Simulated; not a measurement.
# TcSn (built on the sites of a database entry of HfTc): vibrational entropy S against temperature, fitted and tested on a withheld row

System: TcSn (built on the sites of a database entry of HfTc), 1 Sn and 1 Tc in the cell, space group Pm-3m. Cell as run: a = 3.221, b = 3.221, c = 3.221 Å, angles 90.0, 90.0, 90.0°, 2 atoms. From the study “Lattice dynamics of TcSn (built on the sites of a database entry of HfTc)”.

Method: DFT PBEsol, scalar-relativistic, plane waves, PAW. Settings shared by all rows: cutoff 500 eV, 12×12×12 k-mesh, 4×4×4 q-mesh, Methfessel-Paxton occupations, smearing width 0.15 eV. The program's warnings: eigensolver not converged. The phonon runs are without spin polarisation, although the cell has an odd electron count. Spin-orbit coupling is left out, which can matter for the heavy elements here. A phonon run warned that its eigensolver left some bands unconverged in a pass. The starting cell was built on a prototype and not taken from a measurement, so the phase need not exist. These are harmonic frequencies at zero temperature: anharmonic shifts, linewidths and thermal expansion are left out.

Harmonic thermodynamic functions per atom, from the density of states. Interpolated from a 4×4×4 q mesh.

Computed values, one withheld:

```tsv
temperature (K)	vibrational entropy S (J/mol-atom/K)
0	0.00
50	3.42
100	12.49
200	26.74
300	?
400	43.17
500	48.63
600	53.12
700	56.93
800	60.24
900	63.16
1000	65.78
```

**Question.** Fit the rows given and predict the vibrational entropy S at temperature = 300 K.

**Law.** At high temperature the harmonic entropy is S = 3R [ln(T/θ₀) + 1] + b/T², with kθ₀ the geometric mean of ħω, so S − 3R ln T is a straight line in 1/T² (3R = 24.943 J/(mol K), T in K). Only rows from 300 K up are used. In symbols, S − 3R ln T = c0 + c1 (10⁴/T²), with vibrational entropy S in J/mol-atom/K.

**Fit.** Least squares on 7 rows: the means are 0.026951 for 10⁴/T² and -106.445 for S − 3R ln T; the sums about the means are Sxx = 0.00210642 and Sxy = 0.00989345. So c1 = Sxy/Sxx = 4.6968 and c0 = -106.445 − c1 × 0.026951 = -106.571.

```tsv
temperature (K)	10⁴/T²	S − 3R ln T	computed	fit	computed − fit
400	0.0625	-106.2775	43.17	43.170	0.000
500	0.04	-106.3835	48.63	48.630	0.000
600	0.027778	-106.4412	53.12	53.121	-0.001
700	0.020408	-106.4762	56.93	56.931	-0.001
800	0.015625	-106.4969	60.24	60.239	0.001
900	0.012346	-106.5149	63.16	63.162	-0.002
1000	0.01	-106.5229	65.78	65.779	0.001
```

The intercept is 3R (1 − ln θ₀), so θ₀ = exp(1 − c0/3R) = 195 K, or 135 cm⁻¹.

**Prediction.** At temperature = 300 K, 10⁴/T² = 0.11111, the fit gives S − 3R ln T = -106.0491, so the law predicts 36.223 J/mol-atom/K. The computed value is 36.22 J/mol-atom/K, within one unit of its last digit of the prediction. The row lies beyond the fitted rows, so this is an extrapolation.

Measured cost: 4.7 min on 4 threads of Arm Neoverse V2, shared host (DFPT phonons, PBEsol, TcSn, 2 atoms, k-mesh 12×12×12, cutoff 500 eV, q-mesh 4×4×4).

[Logs are printed without paths, hosts, clocks, repeated set-up lines and the standing remarks that a program may print on its own settings, such as how far it seeks lower states.]

[Hosts, paths, dates, database ids (printed as entryN), source tags and the programs' standing remarks are cut or masked in the printed files.]
